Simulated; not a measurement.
Computed results, one entry a study.

**Al5Ga3As8 (Ga on 38 % of the Al sites, one arrangement): unfolded bands**

It takes space group R3m (No. 160, trigonal). Conventional cell: a = 8.002 Å, b = 8.002 Å, c = 19.600 Å, α = 90.00°, β = 90.00°, γ = 120.00°. Al has 4 As at 2.45 Å nearest. Nearest to Al lie 4 As at 2.44 to 2.45 Å. Ga has 4 As at 2.45 Å nearest. Al has 4 As at 2.45 to 2.46 Å nearest. Nearest to As lie 2 Ga at 2.45 Å and 2 Al at 2.45 Å. Nearest to As lie 4 Al at 2.44 to 2.45 Å. It derives from AlAs. Farther neighbours are not listed.

| Quantity | Value |
| --- | --- |
| method | DFT, LDA, plane-wave PAW, scalar-relativistic; PAW set soft_1 |
| program | unnamed code |
| settings of one run | cutoff 420 eV, 4×4×4 k-mesh, Fermi-Dirac occupations, smearing width 0.02 eV, photon energies (21.2, 40.8, 100, 1486.7, 8047.8) eV, gaussian fwhm 0.15 eV, lorentzian fwhm at zero 0.2 eV, lorentzian slope 0.05 eV per eV, sample temperature 300 K, light unpolarised, analyser angle 90 deg from the beam (unpolarised) or the polarisation (linear), emission gaussian fwhm 0.3 eV, DOS method Gaussian, spectral half width 0.1 eV, supercell matrix ([2, 0, 0], [0, 2, 0], [0, 0, 2]), primitive lattice ([0.0, 2.829, 2.829], [2.829, 0.0, 2.829], [2.829, 2.829, 0.0]) Å, paw, PAW set soft 1 |
| cost | 2 runs, 76 s in all on 4 threads of Arm Neoverse V2, shared host (the runs of this entry) |
| notes | The structure was built from a prototype and need not be the compound’s stable phase. At 1486.7 eV the valence spectrum has its highest listed peaks within 13 eV at 1.1 eV (As 4p), 2.1 eV (As 4p), 2.8 eV (As 4p), 5.4 eV (As 4p) and 10.5 eV (As 4s), and the deeper Ga 3d line at 14.6 eV is higher still (without the spin–orbit splitting that a measurement shows). Semilocal Kohn–Sham gaps are too small. |
| least gap of the main run, on its meshes and path | 0.88 eV |
| valence top among the solved points | 0.00 eV, weight 0.97 at (0.00, 0.00, 0.00) of the small cell's zone |
| conduction bottom among the solved points | 0.88 eV, weight 0.53 at (0.00, 0.00, 0.00) of the small cell's zone |
| weight of the stored levels near the edges (6 eV each way at most) held by levels of under half a state | 26 %, in 7.1 levels a point |
| strongest listed peak within 13 eV of the zero, at 1486.7 eV | 10.5 eV binding, mostly As 4s |
| strongest listed peak within 13 eV of the zero, at 21.2 eV | 2.1 eV binding, mostly As 4p |

In Al5Ga3As8 (Ga on 38 % of the Al sites, one arrangement), 59 % of the unfolded weight of the stored levels near the edges (6 eV each way at most) lies in levels of weight 0.8 or more, which follow one band of the small cell, and 26 % in levels under 0.5; close or degenerate levels can share a band's weight without a visible splitting, and the cell has a gap of 0.88 eV. At 21.2 eV the valence spectrum has its highest listed peaks within 10.8 eV at 1.1 eV (As 4p), 1.6 eV (As 4p), 1.8 eV (As 4p), 2.1 eV (As 4p) and 2.8 eV (As 4p).

[Hosts, paths, dates, database ids (printed as entryN), source tags and the programs' standing remarks are cut or masked in the printed files.]

[Maps of the electrostatic potential energy from the program leave out the sawtooth potential of an applied field or a dipole correction, so their vacuum need not be flat; work functions include it.]
